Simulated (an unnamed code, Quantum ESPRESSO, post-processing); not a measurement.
# Mo(100), 5 layers: capacitance across a vacuum gap, part 4 of 6

How does the Fermi level of Mo(100), 5 layers move as charge is added against a counter-electrode?

Quantum ESPRESSO 7.5; plane-wave DFT, PBE, GBRV ultrasoft pseudopotentials; geometry by the unnamed code with PAW datasets.

So far. Step 5 (Ground state): The electrode's potential over the Fermi level goes from 2.889 to 3.913 eV, the far face's from 3.981 to 3.978 eV. Step 6 (Self-consistent run: charge 0.0149 e): The electrode's potential over the Fermi level goes from 3.913 to 4.979 eV, the far face's from 3.978 to 3.981 eV.

## (7) Self-consistent run: charge 0.0298 e

Input file q4.in:

```
&control
  prefix = 'q4'
  outdir = './out'
  pseudo_dir = './pseudo'
  calculation = 'scf'
  tprnfor = .true.
/
&system
  ibrav = 0
  nat = 5
  ntyp = 1
  ecutwfc = 40
  ecutrho = 200
  occupations = 'smearing'
  smearing = 'mv'
  degauss = 0.02
  assume_isolated = 'esm'
  esm_bc = 'bc3'
  tot_charge = 0.0298
/
&electrons
  conv_thr = 1e-08
  mixing_beta = 0.4
  electron_maxstep = 120
  mixing_mode = 'local-TF'
  startingpot = 'file'
/
ATOMIC_SPECIES
  Mo  95.9500  mo_pbe_v1.uspp.F.UPF
CELL_PARAMETERS angstrom
  3.15000000000000 0.00000000000000 0.00000000000000
  0.00000000000000 3.15000000000000 0.00000000000000
  0.00000000000000 0.00000000000000 21.30000000000000
ATOMIC_POSITIONS crystal
  Mo  0.000000000000 0.000000000000 -0.074570677189
  Mo  0.500000000000 0.500000000000 -0.000627015289
  Mo  0.000000000000 0.000000000000 0.073316646711
  Mo  0.500000000000 0.500000000000 0.150047345397
  Mo  0.000000000000 0.000000000000 0.215415747611
K_POINTS automatic
  8 8 1 0 0 0
```

Launch:

```bash
$ cp -r out/q3.save out/q4.save
$ OMP_NUM_THREADS=1 mpirun -n 4 pw.x -nk 4 -in q4.in > q4.out
```

The log of the run:

```text
[banner, memory and clock lines left out]
Program PWSCF v.7.5 starts
[...]
Message from routine setup:
[...]
number of electrons       =        69.97
     number of Kohn-Sham states=           42
     kinetic-energy cutoff     =      40.0000  Ry
     charge density cutoff     =     200.0000  Ry
[...]
number of k points=    15  Marzari-Vanderbilt smearing, width (Ry)=  0.0200
[...]
Dense  grid:    68053 G-vectors     FFT dimensions: (  27,  27, 192)
[...]
The initial density is read from file :
[...]
negative rho (up, down):  4.409E-03 0.000E+00
     Starting wfcs are   65 randomized atomic wfcs
[...]
negative rho (up, down):  4.866E-03 0.000E+00
[...]
estimated scf accuracy    <       2.52619444 Ry
[...]
negative rho (up, down):  4.360E-03 0.000E+00
[...]
estimated scf accuracy    <       0.07220588 Ry
[...]
negative rho (up, down):  3.750E-03 0.000E+00
[...]
estimated scf accuracy    <       0.00795834 Ry
[...]
negative rho (up, down):  3.665E-03 0.000E+00
[...]
estimated scf accuracy    <       0.04337580 Ry
[...]
negative rho (up, down):  2.796E-03 0.000E+00
[...]
estimated scf accuracy    <       0.02029203 Ry
[...]
negative rho (up, down):  3.021E-03 0.000E+00
[...]
estimated scf accuracy    <       0.01892111 Ry
[...]
negative rho (up, down):  2.793E-03 0.000E+00
[...]
estimated scf accuracy    <       0.01689785 Ry
[...]
negative rho (up, down):  2.668E-03 0.000E+00
[...]
estimated scf accuracy    <       0.01332659 Ry
[...]
negative rho (up, down):  2.628E-03 0.000E+00
[...]
estimated scf accuracy    <       0.01031438 Ry
[...]
negative rho (up, down):  2.747E-03 0.000E+00
[...]
estimated scf accuracy    <       0.00049103 Ry
[...]
negative rho (up, down):  2.831E-03 0.000E+00
[...]
estimated scf accuracy    <       0.00019713 Ry
[...]
negative rho (up, down):  3.296E-03 0.000E+00
[...]
estimated scf accuracy    <       0.00056593 Ry
[...]
negative rho (up, down):  3.470E-03 0.000E+00
[...]
estimated scf accuracy    <       0.00130577 Ry
[...]
negative rho (up, down):  3.551E-03 0.000E+00
[...]
estimated scf accuracy    <       0.00030050 Ry
[...]
negative rho (up, down):  4.027E-03 0.000E+00
[...]
estimated scf accuracy    <       0.00031226 Ry
[...]
negative rho (up, down):  4.134E-03 0.000E+00
[...]
estimated scf accuracy    <       0.00003769 Ry
[...]
negative rho (up, down):  4.125E-03 0.000E+00
[...]
estimated scf accuracy    <       0.00001112 Ry
[...]
negative rho (up, down):  4.304E-03 0.000E+00
[...]
estimated scf accuracy    <       0.00001508 Ry
[...]
negative rho (up, down):  4.498E-03 0.000E+00
[...]
estimated scf accuracy    <       0.00000487 Ry
[...]
negative rho (up, down):  4.480E-03 0.000E+00
[...]
estimated scf accuracy    <       0.00000421 Ry
[...]
negative rho (up, down):  4.524E-03 0.000E+00
[...]
estimated scf accuracy    <       0.00000042 Ry
[...]
negative rho (up, down):  4.531E-03 0.000E+00
[...]
estimated scf accuracy    <       0.00000016 Ry
[...]
negative rho (up, down):  4.545E-03 0.000E+00
[...]
estimated scf accuracy    <       0.00000029 Ry
[...]
negative rho (up, down):  4.550E-03 0.000E+00
[...]
estimated scf accuracy    <       0.00000051 Ry
[...]
negative rho (up, down):  4.565E-03 0.000E+00
[...]
estimated scf accuracy    <       0.00000041 Ry
[...]
negative rho (up, down):  4.554E-03 0.000E+00
[...]
estimated scf accuracy    <       0.00000055 Ry
[...]
negative rho (up, down):  4.553E-03 0.000E+00
[...]
estimated scf accuracy    <       0.00000017 Ry
[...]
negative rho (up, down):  4.548E-03 0.000E+00
[...]
estimated scf accuracy    <       0.00000007 Ry
[...]
negative rho (up, down):  4.547E-03 0.000E+00
[...]
estimated scf accuracy    <       0.00000001 Ry
[...]
negative rho (up, down):  4.549E-03 0.000E+00
[...]
the Fermi energy is    -6.0828 ev
!    total energy              =    -696.37584298 Ry
     estimated scf accuracy    <          4.8E-09 Ry
     smearing contrib. (-TS)   =      -0.00163596 Ry
     internal energy E=F+TS    =    -696.37420702 Ry
[...]
one-electron contribution =  -51384.72352197 Ry
     hartree contribution      =   25665.99720578 Ry
     xc contribution           =     -96.45317008 Ry
     ewald contribution        =   25118.80527925 Ry
     convergence has been achieved in  30 iterations
     negative rho (up, down):  4.549E-03 0.000E+00
[...]
Total force =     0.057392     Total SCF correction =     0.000541
[...]
```

Numbers from this step:

| Quantity | Value |
| --- | --- |
| Fermi energy | -6.083 eV |
| vacuum line at the lower end of the cell, over the Fermi level | 3.974 eV |
| slope of the potential above | 0.5408 eV/Å |
| vacuum line at the upper end of the cell, over the Fermi level | 6.081 eV |

The electrode's potential over the Fermi level goes from 4.979 to 6.081 eV, the far face's from 3.981 to 3.974 eV.

## (8) Self-consistent run: charge 0.0595 e

q5.in is the input of step 7 with these lines changed:

```diff
@@ -1,3 +1,3 @@
 &control
-  prefix = 'q4'
+  prefix = 'q5'
   outdir = './out'
@@ -18,3 +18,3 @@
   esm_bc = 'bc3'
-  tot_charge = 0.0298
+  tot_charge = 0.0595
 /
```

Launch:

```bash
$ cp -r out/q4.save out/q5.save
$ OMP_NUM_THREADS=1 mpirun -n 4 pw.x -nk 4 -in q5.in > q5.out
```

The log of the run:

```text
[banner, memory and clock lines left out]
Program PWSCF v.7.5 starts
[...]
Message from routine setup:
[...]
number of electrons       =        69.94
     number of Kohn-Sham states=           42
     kinetic-energy cutoff     =      40.0000  Ry
     charge density cutoff     =     200.0000  Ry
[...]
number of k points=    15  Marzari-Vanderbilt smearing, width (Ry)=  0.0200
[...]
Dense  grid:    68053 G-vectors     FFT dimensions: (  27,  27, 192)
[...]
The initial density is read from file :
[...]
negative rho (up, down):  4.547E-03 0.000E+00
     Starting wfcs are   65 randomized atomic wfcs
[...]
negative rho (up, down):  6.141E-03 0.000E+00
[...]
estimated scf accuracy    <       9.16126563 Ry
[...]
negative rho (up, down):  5.309E-03 0.000E+00
[...]
estimated scf accuracy    <       0.17012966 Ry
[...]
negative rho (up, down):  4.324E-03 0.000E+00
[...]
estimated scf accuracy    <       0.04239306 Ry
[...]
negative rho (up, down):  4.252E-03 0.000E+00
[...]
estimated scf accuracy    <       0.37838792 Ry
[...]
negative rho (up, down):  3.302E-03 0.000E+00
[...]
estimated scf accuracy    <       0.22087901 Ry
[...]
negative rho (up, down):  2.960E-03 0.000E+00
[...]
estimated scf accuracy    <       0.52009796 Ry
[...]
negative rho (up, down):  2.532E-03 0.000E+00
[...]
estimated scf accuracy    <       0.06569383 Ry
[...]
negative rho (up, down):  2.368E-03 0.000E+00
[...]
estimated scf accuracy    <       0.00574868 Ry
[...]
negative rho (up, down):  2.320E-03 0.000E+00
[...]
estimated scf accuracy    <       0.00596154 Ry
[...]
negative rho (up, down):  2.118E-03 0.000E+00
[...]
estimated scf accuracy    <       0.00952033 Ry
[...]
negative rho (up, down):  1.487E-03 0.000E+00
[...]
estimated scf accuracy    <       0.02230894 Ry
[...]
negative rho (up, down):  1.564E-03 0.000E+00
[...]
estimated scf accuracy    <       0.06125124 Ry
[...]
negative rho (up, down):  2.065E-03 0.000E+00
[...]
estimated scf accuracy    <       0.00130116 Ry
[...]
negative rho (up, down):  2.157E-03 0.000E+00
[...]
estimated scf accuracy    <       0.00809729 Ry
[...]
negative rho (up, down):  2.237E-03 0.000E+00
[...]
estimated scf accuracy    <       0.00978576 Ry
[...]
negative rho (up, down):  3.488E-03 0.000E+00
[...]
estimated scf accuracy    <       0.01294662 Ry
[...]
negative rho (up, down):  2.460E-03 0.000E+00
[...]
estimated scf accuracy    <       0.01730787 Ry
[...]
negative rho (up, down):  2.562E-03 0.000E+00
[...]
estimated scf accuracy    <       0.00034045 Ry
[...]
negative rho (up, down):  4.069E-03 0.000E+00
[...]
estimated scf accuracy    <       0.00025706 Ry
[...]
negative rho (up, down):  4.230E-03 0.000E+00
[...]
estimated scf accuracy    <       0.00053421 Ry
[...]
negative rho (up, down):  4.374E-03 0.000E+00
[...]
estimated scf accuracy    <       0.00006411 Ry
[...]
negative rho (up, down):  4.270E-03 0.000E+00
[...]
estimated scf accuracy    <       0.00002068 Ry
[...]
negative rho (up, down):  4.583E-03 0.000E+00
[...]
estimated scf accuracy    <       0.00003768 Ry
[...]
negative rho (up, down):  4.657E-03 0.000E+00
[...]
estimated scf accuracy    <       0.00001089 Ry
[...]
negative rho (up, down):  4.660E-03 0.000E+00
[...]
estimated scf accuracy    <       0.00006944 Ry
[...]
negative rho (up, down):  4.722E-03 0.000E+00
[...]
estimated scf accuracy    <       0.00002469 Ry
[...]
negative rho (up, down):  4.739E-03 0.000E+00
[...]
estimated scf accuracy    <       0.00000795 Ry
[...]
negative rho (up, down):  4.738E-03 0.000E+00
[...]
estimated scf accuracy    <       0.00000014 Ry
[...]
negative rho (up, down):  4.736E-03 0.000E+00
[...]
estimated scf accuracy    <       0.00000425 Ry
[...]
negative rho (up, down):  4.735E-03 0.000E+00
[...]
estimated scf accuracy    <       0.00000293 Ry
[...]
negative rho (up, down):  4.742E-03 0.000E+00
[...]
estimated scf accuracy    <       0.00000133 Ry
[...]
negative rho (up, down):  4.750E-03 0.000E+00
[...]
estimated scf accuracy    <       0.00000021 Ry
[...]
negative rho (up, down):  4.746E-03 0.000E+00
[...]
estimated scf accuracy    <       0.00000015 Ry
[...]
negative rho (up, down):  4.746E-03 0.000E+00
[...]
estimated scf accuracy    <       0.00000015 Ry
[...]
negative rho (up, down):  4.741E-03 0.000E+00
[...]
estimated scf accuracy    <       0.00000027 Ry
[...]
negative rho (up, down):  4.745E-03 0.000E+00
[...]
estimated scf accuracy    <       0.00000013 Ry
[...]
negative rho (up, down):  4.747E-03 0.000E+00
[...]
estimated scf accuracy    <       0.00000007 Ry
[...]
negative rho (up, down):  4.748E-03 0.000E+00
[...]
estimated scf accuracy    <       0.00000002 Ry
[...]
negative rho (up, down):  4.752E-03 0.000E+00
[...]
the Fermi energy is    -8.3752 ev
!    total energy              =    -696.35998820 Ry
     estimated scf accuracy    <          1.1E-09 Ry
     smearing contrib. (-TS)   =      -0.00155780 Ry
     internal energy E=F+TS    =    -696.35843040 Ry
[...]
one-electron contribution =  -51372.92843553 Ry
     hartree contribution      =   25654.20837229 Ry
     xc contribution           =     -96.44364640 Ry
     ewald contribution        =   25118.80527925 Ry
     convergence has been achieved in  39 iterations
     negative rho (up, down):  4.752E-03 0.000E+00
[...]
Total force =     0.057398     Total SCF correction =     0.000138
[...]
```

Read from the output:

| Item | Value |
| --- | --- |
| Fermi energy | -8.375 eV |
| vacuum line at the lower end of the cell, over the Fermi level | 3.976 eV |
| slope of the potential above | 1.079 eV/Å |
| vacuum line at the upper end of the cell, over the Fermi level | 8.372 eV |

The electrode's potential over the Fermi level goes from 6.081 to 8.372 eV, the far face's from 3.974 to 3.976 eV.

Gauss's law asks for a slope of 180.95 q/A = 1.085 eV/Å in the gap; the run gives 1.079.

Each curve counts from the Fermi level of its own run.

The potential energy (potential at -0.0298 e) oscillates, so the rows of the table below give means over windows of 1.56 Å about each position, cut where the curve ends. Its maxima inside the range that stand out by 2 % of the span (Å: eV): -0.8: -7.98, 0.8: -8.41, 2.3: -7.57, 3.9: -12.0, 7.1: 3.55. Its minima: -1.6: -23.5, 0.0: -24.0, 1.6: -24.1, 3.2: -24.2, 4.5: -23.8.

The runs together. The potential energy by z; means over each step:

```tsv
z (Å)	potential at -0.0298 e (eV)	potential at -0.0149 e (eV)	potential at 0 e (eV)	potential at 0.0149 e (eV)	potential at 0.0298 e (eV)	potential at 0.0595 e (eV)
-9.87	3.98	3.98	3.98	3.98	3.97	3.98
-8.31	3.98	3.98	3.98	3.98	3.97	3.98
-6.75	3.98	3.98	3.98	3.98	3.97	3.97
-5.19	3.95	3.95	3.95	3.95	3.94	3.95
-3.63	3.28	3.28	3.28	3.28	3.27	3.28
-2.07	-11.4	-11.4	-11.4	-11.4	-11.4	-11.4
-0.51	-15.9	-15.9	-15.9	-15.9	-15.9	-15.9
1.05	-16.2	-16.2	-16.2	-16.2	-16.2	-16.2
2.61	-15.5	-15.5	-15.5	-15.5	-15.5	-15.5
4.17	-18.1	-18.1	-18.1	-18.1	-18.1	-18.1
5.73	-1.26	-1.28	-1.29	-1.31	-1.31	-1.31
7.29	3.45	3.59	3.75	3.94	4.15	4.66
8.85	2.87	3.37	3.91	4.49	5.10	6.42
10.41	2.22	3.04	3.91	4.83	5.78	7.76
```

## (9) Potential against charge, and the capacitance

Read from the output:

| Item | Value |
| --- | --- |
| mean capacitance (straight-line fit) | 2.228 μF/cm² |
| effective gap ε₀/C | 3.975 Å |

Electrode's potential less the Fermi level against charge of the slab:

```tsv
charge of the slab (1e13 e/cm²)	electrode's potential less the Fermi level (eV)
-3.00	1.91
-1.50	2.89
0.00	3.91
1.50	4.98
3.00	6.08
6.00	8.37
```

The differential capacitance by charge of the slab:

```tsv
charge of the slab (1e13 e/cm²)	differential capacitance (μF/cm²)
-2.25	2.46
-0.75	2.35
0.75	2.26
2.25	2.18
4.50	2.09
```

(Part 4 of 6 ends here.)

[Logs are printed without paths, hosts, clocks, repeated set-up lines and the standing remarks that a program may print on its own settings, such as how far it seeks lower states.]

[Hosts, paths, dates, database ids (printed as entryN), source tags and the programs' standing remarks are cut or masked in the printed files.]

[Maps of the electrostatic potential energy from the unnamed code leave out the sawtooth potential of an applied field or a dipole correction, so their vacuum need not be flat; planar profiles and work functions include it.]
